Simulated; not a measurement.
# Electroresistance of Ru/BeO/Pt, part 5 of 6

Wanted: the change of resistance of Ru/BeO/Pt with the barrier's polarity. The lower electrode is Ru hcp(0001), the upper one Pt fcc(111); the barrier is BeO wurtzite(0001) (whole bilayers). In the first transport cell, after relaxation, the nearest pair of electrode and barrier is Ru–O at 2.14 Å, along the normal, at the lower face and Pt–Be at 2.40 Å, along the normal, at the upper one. All share a net of side 2.71 Å, which strains the lower electrode by -0.4 %, the upper one by -3.5 % and the barrier by +0.0 %, against typed lattice constants near PBE's. The first steps treat the bulk electrodes alone.

PBE DFT, plane waves, PAW files (the session's first sound run).

So far. Step 6 (Conductance on a fine mesh, polarity O face on the …): G = 4.8e10 S/m² (1/G = 20.7 Ω µm²). Apart from band edges and resonances, the largest error estimate is 115 %, from the leads' potential steps. For edges and narrow resonances that could lie between the energies solved the program puts 186 %, while dropping every other energy moves G by 9 %. In the worse lead the potential repeats within 49 meV, which the program flags as too much for a lead, so G carries that doubt.

## 8. T(E) of the junction, polarity Be face on the lower electrode, gap between the electrodes 11.98 Å

This step: PBE DFT, plane waves, PAW files; ballistic transmission by layer matching between semi-infinite leads.

System of this step: Ru/BeO/Pt. The cell holds 27 atoms: 11 Ru, 4 Be, 4 O and 8 Pt. Cell: a = 2.710 Å, b = 2.710 Å, c = 64.213 Å, α = 90.0°, β = 90.0°, γ = 120.0°. Regions: left electrode, 11 atoms (11 Ru); barrier, 8 atoms (4 Be and 4 O); right electrode, 8 atoms (8 Pt). Vacuum lies along c.

A wide window again for the changed junction, to set beside the first polarity.

The input, input.yaml:

```yaml
crystal:
  lattice:
    - [2.71, 0.0, 0.0]
    - [-1.355, 2.3469288443, 0.0]
    - [0.0, 0.0, 64.2125009137]
  atoms:
    - { symbol: Ru, position: [0.33333333, 0.66666667, 0.1090130411] }
    - { symbol: Ru, position: [0.0, 0.0, 0.1425460393] }
    - { symbol: Ru, position: [0.33333333, 0.66666667, 0.1760790375] }
    - { symbol: Ru, position: [0.0, 0.0, 0.2096120357] }
    - { symbol: Ru, position: [0.33333333, 0.66666667, 0.2431450339] }
    - { symbol: Ru, position: [0.0, 0.0, 0.2766780321] }
    - { symbol: Ru, position: [0.33333333, 0.66666667, 0.3102110303] }
    - { symbol: Ru, position: [0.0, 0.0, 0.3437440285] }
    - { symbol: Ru, position: [0.33333333, 0.66666667, 0.3772770267] }
    - { symbol: Ru, position: [0.0, 0.0, 0.4108100249] }
    - { symbol: Ru, position: [0.33333333, 0.66666667, 0.4436733439] }
    - { symbol: Be, position: [0.33333333, 0.66666667, 0.4854315052] }
    - { symbol: O, position: [0.66666667, 0.33333333, 0.4930587025] }
    - { symbol: Be, position: [0.66666667, 0.33333333, 0.5197507402] }
    - { symbol: O, position: [0.33333333, 0.66666667, 0.527427631] }
    - { symbol: Be, position: [0.33333333, 0.66666667, 0.5540371582] }
    - { symbol: O, position: [0.66666667, 0.33333333, 0.5616898096] }
    - { symbol: Be, position: [0.66666667, 0.33333333, 0.5885484975] }
    - { symbol: O, position: [0.33333333, 0.66666667, 0.5955132408] }
    - { symbol: Pt, position: [0.33333333, 0.66666667, 0.6303099268] }
    - { symbol: Pt, position: [0.66666667, 0.33333333, 0.6673520163] }
    - { symbol: Pt, position: [0.0, 0.0, 0.7046245068] }
    - { symbol: Pt, position: [0.33333333, 0.66666667, 0.7418969972] }
    - { symbol: Pt, position: [0.66666667, 0.33333333, 0.7791694876] }
    - { symbol: Pt, position: [0.0, 0.0, 0.8164419781] }
    - { symbol: Pt, position: [0.33333333, 0.66666667, 0.8537144685] }
    - { symbol: Pt, position: [0.66666667, 0.33333333, 0.8909869589] }
kpoints:
  mp_grid: { grid: [12, 12, 1] }
scf:
  occupations: { method: fermi_dirac, width: 0.1 }
  max_iter: 150
hamiltonian:
  xc: pbe
output:
  transmission:
    kmesh: [18, 18]
    e_range: [-2, 3]
    de: 0.1
    leads: [[4, 6], [23, 24]]
  dos: { projected: true, e_range: [-6, 5], de: 0.05 }
  write_potential: true
  write_density: true
  volumetric_format: npy
```

The run is started by

```bash
$ dft run input.yaml --threads 4 --pin off --max-ram 12288MiB --backend cpu --events-out ev --progress --plain --runs-dir out
```

Numbers of over 12 decimals in the logs are rounded to 6 here.

Output:

```text
[...]
Crystal: 27 atoms, lattice volume = 408.403 Å³
Basis set: ecut = 420 eV, 8093 PW (Γ)
Bands: 212, of which v1, the nominal top of the filled ones, is band 176 counted from 1 (175 counted from 0)
Symmetry: 6 space group operations
[...]
k-points: 19 of 144 (time reversal used)
[...]
SCF iter   1: F=—  HF=-167505.595974 eV  |F-HF|=—  |Δ(HF+E_count)|=         —  Δρ=6.87e-2  dr2=5.93e3  ethr=1.77e-3  ⟨swp⟩=7.0  Hψ=16378  notcnv=0  defer=77
[...]
SCF iter  16: F=-167498.531443 eV  HF=-167498.531443 eV  |F-HF|=3.34e-8  |Δ(HF+E_count)|=   3.12e-8  Δρ=1.34e-6  dr2=3.56e-8  ethr=2.84e-11  ⟨swp⟩=10.5  Hψ=14042  notcnv=0
SCF 1 converged in 16 iterations: F = -167498.531443 eV  dr2 = 3.56e-8
[...]
transmission: 234 of 2331 steps passed
transmission: 467 of 2331 steps passed
[...]
transmission: 2331 of 2331 steps passed
[...]
SCF converged after 16 iterations
Free energy (F): -167498.531443 eV
[...]
Internal energy: -167497.796730 eV  (E = F + TS)
E sigma→0 (E₀):  -167498.164086 eV
Entropy (-TS):   -0.734713 eV (-27.212 meV/atom)
Fermi energy:    15.629917 eV
[...]
--- Band table (eV; the first three rows and the last of 19) ---
  k-point 0: bands = [... 172 lower, 14.5439, 14.5439, 14.6706, 14.6706, 14.8384, 14.8384, 14.9359, 15.0332, ... 32 higher]
  k-point 1: bands = [... 172 lower, 14.4541, 14.4648, 14.5318, 14.5901, 14.6221, 14.6397, 14.8321, 14.8778, ... 32 higher]
  k-point 2: bands = [... 172 lower, 14.1936, 14.3910, 14.4099, 14.4580, 14.4701, 14.6620, 14.6682, 14.7209, ... 32 higher]
  k-point 18: bands = [... 172 lower, 15.6364, 15.8231, 15.8650, 16.2295, 16.4221, 16.6196, 16.6205, 16.6851, ... 32 higher]
--- Transmission ---
  basis      : 55 plane waves across, 63 finite elements along
  points     : 37, standing for a mesh of 18 x 18
[...]
channels       : 1.413580e0 a spin
[...]
slowest decay  : 0.0887 /Å at (0.2778, 0.1667)
[...]
channels       : 1.277778e0 a spin
[...]
slowest decay  : 0.1435 /Å at (0.0000, 0.0000)
  junction   : crystal 0 to crystal 1, 17.39 to 48.14 Å
    transmission   : 2.119827e-4 a spin
[...]
```

The job ended after 2.8 min (4 threads of Arm Neoverse V2, shared host; peak memory 3 GiB).

This step gave:

| Property | Result |
| --- | --- |
| free energy | -167498.5314 eV |
| Fermi energy | 15.63 eV |
| transmission at the Fermi level (a spin, zone mean) | 2.12e-4 |
| channels of the lower lead | 1.414 |
| channels of the upper lead | 1.278 |
| potential step in the upper lead | 6.4 meV |

One spin. Table of transmission, zone mean by energy, zero at the Fermi level:

energy (eV), transmission, zone mean and a bar:
```
    -2.00    0.00076 ##############################
    -1.80    0.00054 #####################
    -1.50    0.00021 ########
    -1.30    0.00015 #####
    -1.00    0.00015 #####
    -0.90    0.00023 ########
    -0.80    0.00010 ###
    -0.60    0.00030 ###########
    -0.50    0.00052 ####################
    -0.30    0.00021 ########
    -0.20    0.00027 ##########
    -0.10    0.00018 ######
     0.00    0.00021 ########
     0.10    0.00009 ###
     0.40    0.00006 #
     0.60    0.00003 
     0.90    0.00004 
     1.10    0.00003 
     1.30    0.00004 #
     1.60    0.00006 #
     1.80    0.00003 
     2.00    0.00005 #
     2.30    0.00005 #
     2.50    0.00005 #
     2.80    0.00008 ##
     3.00    0.00008 ##
```

One spin. The open channels, zone mean by energy, zero at the Fermi level:

```
energy (eV)  lower lead  upper lead
      -2.00        1.46        1.90
      -1.90        1.49        1.77
      -1.70        1.76        1.75
      -1.60        1.73        1.60
      -1.50        1.73        1.60
      -1.30        1.66        1.65
      -1.20        1.55        1.67
      -1.10        1.51        1.67
      -0.90        1.40        1.72
      -0.80        1.54        1.59
      -0.60        1.60        1.63
      -0.50        1.56        1.72
      -0.40        1.45        1.74
      -0.20        1.41        1.61
      -0.10        1.41        1.43
       0.00        1.41        1.28
       0.20        1.30        1.04
       0.30        1.45       0.981
       0.40        1.43       0.759
       0.60        1.45       0.593
       0.70        1.54       0.565
       0.80        1.67       0.565
       1.00        1.91       0.620
       1.10        1.83       0.694
       1.20        1.96       0.694
       1.40        2.12       0.713
       1.50        1.69       0.694
       1.60        1.61       0.676
       1.80        1.11       0.694
       1.90       0.556       0.704
       2.10       0.574       0.704
       2.20       0.574       0.759
       2.30       0.648       0.796
       2.50       0.630       0.796
       2.60       0.630       0.796
       2.70       0.759       0.759
       2.90       0.759       0.741
       3.00       0.759       0.778
```

Transmission over k1 and k2. At 0.0000 eV from the Fermi level; zeros and values more than six decades under the largest are shown at that floor.

log10 of the mean of each cell; the least values stand at a floor. Values, 12 rows by 16 columns:
```
-4.0 -3.8 -3.9 -4.4 -8.2 -8.2 -4.3 -4.1 -3.7 -4.0 -4.1 -4.9 -3.4 -3.6 -5.0 -4.0
-4.4 -4.0 -4.3 -5.0 -5.0 -5.8 -5.5 -4.7 -4.2 -4.3 -4.2 -4.7 -4.8 -5.2 -5.1 -4.7
-5.0 -8.2 -5.1 -4.4 -4.4 -4.8 -4.7 -4.5 -4.3 -4.6 -5.9 -5.5 -3.4 -3.6 -4.9 -3.2
-4.8 -8.2 -6.1 -5.0 -4.8 -4.1 -3.7 -3.7 -4.0 -4.7 -5.2 -6.5 -5.7 -4.8 -5.0 -5.0
-4.2 -4.1 -5.3 -4.8 -4.6 -3.7 -3.3 -2.6 -2.6 -3.5 -4.1 -4.8 -4.9 -4.3 -4.2 -3.9
-3.8 -3.8 -4.0 -4.5 -4.5 -3.9 -3.3 -2.2 -2.6 -2.4 -3.5 -4.2 -4.4 -4.7 -3.8 -3.8
-4.1 -3.9 -4.1 -4.6 -4.6 -4.7 -3.8 -3.4 -2.3 -2.4 -3.3 -3.8 -4.6 -4.6 -5.3 -4.0
-4.5 -4.3 -4.6 -4.6 -6.0 -5.4 -4.8 -4.0 -3.5 -3.4 -3.5 -3.9 -4.7 -5.2 -6.3 -4.5
-4.3 -3.5 -4.9 -3.8 -3.8 -5.9 -5.5 -4.5 -4.6 -4.6 -4.6 -4.8 -4.5 -4.6 -5.5 -8.2
-4.2 -3.5 -5.1 -3.8 -3.8 -4.8 -4.3 -4.8 -4.6 -4.6 -5.2 -5.0 -4.5 -4.7 -5.6 -4.2
-4.2 -4.3 -5.0 -3.8 -3.8 -5.1 -4.2 -4.0 -3.7 -4.4 -4.7 -8.2 -8.2 -4.7 -3.8 -3.8
-3.8 -4.0 -4.5 -3.8 -3.8 -4.8 -4.2 -4.0 -3.7 -4.0 -4.3 -4.9 -5.1 -4.5 -4.2 -3.9
```
Columns: k1 (b1) from -0.5 to 0.444; rows upwards: k2 (b2) from -0.5 to 0.444.

Open channels of the lower lead over k1 and k2. At 0.0000 eV from the Fermi level.

Values, 12 rows by 16 columns, each cell a mean:
```
2.41 3.00 2.33 0.56 0.00 0.00 0.52 2.15 3.00 2.56 1.00 1.00 1.00 1.00 1.00 1.00
1.07 1.67 1.44 0.85 0.67 0.67 0.67 0.96 1.67 1.52 1.00 1.00 1.00 1.00 1.00 1.00
0.89 0.00 0.33 1.44 2.00 2.00 2.00 2.00 1.93 1.11 0.22 0.30 0.85 1.00 1.00 1.00
0.89 0.00 0.33 1.44 2.00 2.00 2.00 2.00 2.00 1.93 1.33 0.37 0.19 0.78 1.00 1.00
1.67 1.37 0.56 1.44 2.00 2.00 2.00 2.30 2.30 2.00 2.00 1.70 0.78 0.78 1.52 1.67
3.00 2.85 1.89 1.44 2.00 2.00 2.00 2.89 2.96 2.52 2.00 2.00 1.81 1.22 2.56 3.00
2.33 2.33 1.89 0.85 1.22 1.89 2.00 2.00 2.67 2.52 2.00 2.00 2.00 1.33 0.74 2.15
1.00 1.00 1.00 0.56 0.19 1.00 1.85 2.00 2.00 2.00 2.00 2.00 2.00 1.33 0.22 0.30
1.00 1.00 1.00 1.00 0.63 0.11 0.52 1.56 2.00 2.00 2.00 2.00 2.00 1.33 0.22 0.00
1.00 1.00 1.00 1.00 1.00 0.78 0.67 0.96 1.33 1.33 1.33 1.33 1.33 1.11 0.74 0.67
1.59 1.00 1.00 1.00 1.00 1.00 1.00 2.78 2.85 1.37 0.22 0.00 0.00 0.67 2.56 3.00
2.93 2.04 1.00 1.00 1.00 1.00 1.00 2.78 3.00 2.56 0.89 0.67 0.67 0.89 1.52 2.85
```
Columns: k1 (b1) from -0.5 to 0.444; rows upwards: k2 (b2) from -0.5 to 0.444.

Open channels of the upper lead over k1 and k2. At 0.0000 eV from the Fermi level.

Ten even steps from '_' (0.00) to '@' (3.00):
```
******----@@----******--------------
--**@@**--------**@@**----**----**--
----****----------****--------__----
**------------------------**--------
**@@----------------------@@**--**--
------------------------------------
------------------------------------
******------------------------******
****@@**----------__----------**@@**
********------------------------****
------------------------------------
------------------------------------
**--**--**@@----------------------@@
**--------**------------------------
------__--------****----------****--
----**----**----**@@**--------**@@**
**--------------******----@@----****
****----****----******----****----**
```
Columns: k1 (b1) from -0.5 to 0.444; rows upwards: k2 (b2) from -0.5 to 0.444.

Projected DOS an atom over height of the atomic layer and energy from the Fermi level. Layers: Ru Ru Ru Ru Ru Ru Ru Ru Ru Ru Ru Be O Be O Be O BeO Pt Pt Pt Pt Pt Pt Pt Pt; projections on atoms miss part of the total, and the computed bands can run out at the top of the range; a column is the mean of 2 neighbouring layers, the last of those left over.

Ten even steps from '0' (0.00 states/eV) to '9' (2.01 states/eV), each cell a mean:
```
0000000000000
0000000000000
1100100001000
1111100001000
1111100001001
1111110001111
4555520000001
7888830000001
7555520001111
6444430006555
5444430006779
5444430006667
6566530006668
9877760006667
8787750006667
7888730007667
4444420037788
7776730157877
5566521467787
6555633436664
6777824335555
3666614226667
```
Columns: height of the atomic layer (Å) from 8.08 to 56.0 (not evenly spaced); rows upwards: energy from the Fermi level (eV) from -6 to 5.

At the Fermi level the transmission is 2.1e-4, as a zone mean for one spin on this coarse mesh. At the Fermi level the layers of this cell's barrier hold from 2.0e-4 to 0.074 states an eV and atom. In the worse lead the potential repeats within 49 meV, which the program flags as too much for a lead, so G carries that doubt.

## 9. Conductance on a fine mesh, polarity Be face on the lower electrode, gap between the electrodes 11.98 Å

The conductance of the changed junction, on the mesh and energies of the first conductance run.

input.yaml: that of step 8 with these lines changed.

```diff
@@ -42,9 +42,5 @@
   transmission:
-    kmesh: [18, 18]
-    e_range: [-2, 3]
-    de: 0.1
+    kmesh: [36, 36]
+    e_range: [-0.26, 0.27]
+    de: 0.0375
     leads: [[4, 6], [23, 24]]
-  dos: { projected: true, e_range: [-6, 5], de: 0.05 }
-  write_potential: true
-  write_density: true
-  volumetric_format: npy
```

Output:

```text
[...]
Crystal: 27 atoms, lattice volume = 408.403 Å³
Basis set: ecut = 420 eV, 8093 PW (Γ)
Bands: 212, of which v1, the nominal top of the filled ones, is band 176 counted from 1 (175 counted from 0)
Symmetry: 6 space group operations
[...]
k-points: 19 of 144 (time reversal used)
[...]
SCF iter   1: F=—  HF=-167505.595974 eV  |F-HF|=—  |Δ(HF+E_count)|=         —  Δρ=6.87e-2  dr2=5.93e3  ethr=1.77e-3  ⟨swp⟩=7.0  Hψ=16378  notcnv=0  defer=77
[...]
SCF iter  16: F=-167498.531443 eV  HF=-167498.531443 eV  |F-HF|=3.34e-8  |Δ(HF+E_count)|=   3.12e-8  Δρ=1.34e-6  dr2=3.56e-8  ethr=2.84e-11  ⟨swp⟩=10.5  Hψ=14042  notcnv=0
SCF 1 converged in 16 iterations: F = -167498.531443 eV  dr2 = 3.56e-8
[...]
transmission: 788 of 7874 steps passed
transmission: 1575 of 7874 steps passed
[...]
transmission: 7874 of 7874 steps passed
SCF converged after 16 iterations
Free energy (F): -167498.531443 eV
[...]
Internal energy: -167497.796730 eV  (E = F + TS)
E sigma→0 (E₀):  -167498.164086 eV
Entropy (-TS):   -0.734713 eV (-27.212 meV/atom)
Fermi energy:    15.629917 eV
[...]
--- Band table (eV; the first three rows and the last of 19) ---
  k-point 0: bands = [... 172 lower, 14.5439, 14.5439, 14.6706, 14.6706, 14.8384, 14.8384, 14.9359, 15.0332, ... 32 higher]
  k-point 1: bands = [... 172 lower, 14.4541, 14.4648, 14.5318, 14.5901, 14.6221, 14.6397, 14.8321, 14.8778, ... 32 higher]
  k-point 2: bands = [... 172 lower, 14.1936, 14.3910, 14.4099, 14.4580, 14.4701, 14.6620, 14.6682, 14.7209, ... 32 higher]
  k-point 18: bands = [... 172 lower, 15.6364, 15.8231, 15.8650, 16.2295, 16.4221, 16.6196, 16.6205, 16.6851, ... 32 higher]
--- Transmission ---
  basis      : 55 plane waves across, 62 finite elements along
  points     : 127, standing for a mesh of 36 x 36
[...]
filled         : 8.2 meV over the level at which it is neutral
    channels       : 1.344136e0 a spin
[...]
slowest decay  : 0.0534 /Å at (0.3056, 0.0000)
[...]
filled         : 30.8 meV over the level at which it is neutral
    channels       : 1.194444e0 a spin
[...]
slowest decay  : 0.0143 /Å at (0.3056, 0.3056)
  junction   : crystal 0 to crystal 1, 17.39 to 48.14 Å
    transmission   : 1.654284e-4 a spin
[...]
resistance     : 4.0844e0 Ω µm² beyond half of each lead's own
```

Elapsed: 4.5 min, on 4 threads; peak memory 2.5 GiB; 13 min of CPU time.

Numbers from this step:

```yaml
transmission_at_the_fermi_level_a_spin_zone_mean: 1.65e-4
channels_of_the_lower_lead: 1.344
channels_of_the_upper_lead: 1.194
ballistic_conductance_of_the_upper_lead: 1.47e15 S/m²
junction_conductance: 2.45e11 S/m²
error_estimates_by_source_in_the_log_s_order: 2.4, 19.5, 27.4, 68.3, 2.7 %
resistance_area_product_beyond_the_leads: 4.084 Ω um²
```

One spin. Transmission, zone mean against energy, zero at the Fermi level:

```csv
energy (eV),"transmission, zone mean"
-0.260,2.4e-4
-0.223,3.1e-4
-0.185,2.6e-4
-0.147,4.4e-4
-0.110,3.2e-4
-0.072,1.8e-4
-0.035,1.8e-4
0.003,1.7e-4
0.040,2.7e-4
0.077,1.8e-4
0.115,2.6e-4
0.152,3.4e-4
0.190,1.1e-4
0.228,1.3e-4
0.265,1.0e-4
```

One spin. Open channels, zone mean against energy, zero at the Fermi level:

| energy (eV) | lower lead | upper lead |
| --- | --- | --- |
| -0.260 | 1.43 | 1.75 |
| -0.223 | 1.42 | 1.66 |
| -0.185 | 1.48 | 1.65 |
| -0.147 | 1.46 | 1.61 |
| -0.110 | 1.43 | 1.47 |
| -0.072 | 1.39 | 1.42 |
| -0.035 | 1.35 | 1.30 |
| 0.003 | 1.34 | 1.19 |
| 0.040 | 1.31 | 1.11 |
| 0.077 | 1.31 | 1.05 |
| 0.115 | 1.40 | 1.03 |
| 0.152 | 1.37 | 1.02 |
| 0.190 | 1.35 | 0.986 |
| 0.228 | 1.33 | 0.991 |
| 0.265 | 1.32 | 0.944 |

[end of part 5 of 6]

[Logs are printed without paths, hosts, clocks, repeated set-up lines and the standing remarks that a program may print on its own settings, such as how far it seeks lower states.]

[Hosts, paths, dates, database ids (printed as entryN), source tags and the programs' standing remarks are cut or masked in the printed files.]
